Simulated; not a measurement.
**What do other settings change for twisted silicene bilayer, 87.80° (52 atoms)?**

The cell holds 52 atoms: 52 Si. Cell: a = 13.917 Å, b = 13.917 Å, c = 16.170 Å, α = 90.0°, β = 90.0°, γ = 120.0°. It derives from Si (silicene). Silicene (a = 3.86 Å) under silicene (a = 3.86 Å), bilayer, commensurate cell of 13 unit cells a layer, twist 87.80 deg; facing planes 3.29 Å apart; 12 Å of vacuum; layers as built, displaced by a Gaussian of 0.01 Å. Regions: layer 1, 26 atoms (26 Si); layer 2, 26 atoms (26 Si). Vacuum lies along c.

Geometry: as built.

Reference run: Kohn-Sham DFT, PBE+D4, PAW (set soft_2), plane waves, cutoff 420 eV, k-mesh 3×3×1, gaussian smearing of 0.05 eV.

```
r.m.s. force component : 0.2338 eV/Å
SCF cycles             : 12
time                   : 69 s on 4 threads of Intel Xeon 6975P-C (Granite Rapids), shared host
```

Q: Estimate how much each variant changes the results, and its time and memory.
- functional RPBE+D4
- JTH PAW set (390 eV)
- functional LDA (no dispersion)
- cutoff 200 eV
- Γ point alone

Differences are against the plane-wave reference (Kohn-Sham DFT, PBE+D4, PAW (set soft_2), plane waves), whose r.m.s. force component is 0.234 eV/Å. Energies are set beside the reference only for runs with its functional, potentials and electron count. Times are for 4 threads of Intel Xeon 6975P-C (Granite Rapids), shared host. The reference's time includes ELF and grids, which some other runs skip.

```csv
run,"Δ force, r.m.s. (meV/Å)",share of r.m.s. force (%),Δ energy (meV/atom),cycles,time,host memory (GiB)
reference,-,-,-,12,69 s,6.0
functional RPBE+D4,60.8,26.0,-,12,63 s,6.0
JTH PAW set (390 eV),7.66,3.27,-,13,63 s,5.5
functional LDA (no dispersion),51.3,22.0,-,12,66 s,5.7
cutoff 200 eV,52.5,22.4,146,12,22 s,2.9
Γ point alone,69.4,29.7,3.09,12,11 s,1.9
```

Among the changes of functional, dispersion, potentials or spin set against this reference, functional RPBE+D4 moves the forces most, by 61 meV/Å r.m.s. (26 %). Among numerical settings the force difference runs from 52 meV/Å (cutoff 200 eV) to 69 meV/Å (Γ point alone). 

[Logs are printed without paths, hosts, clocks, repeated set-up lines and the standing remarks that a program may print on its own settings, such as how far it seeks lower states.]

[Hosts, paths, dates, database ids (printed as entryN), source tags and the programs' standing remarks are cut or masked in the printed files.]
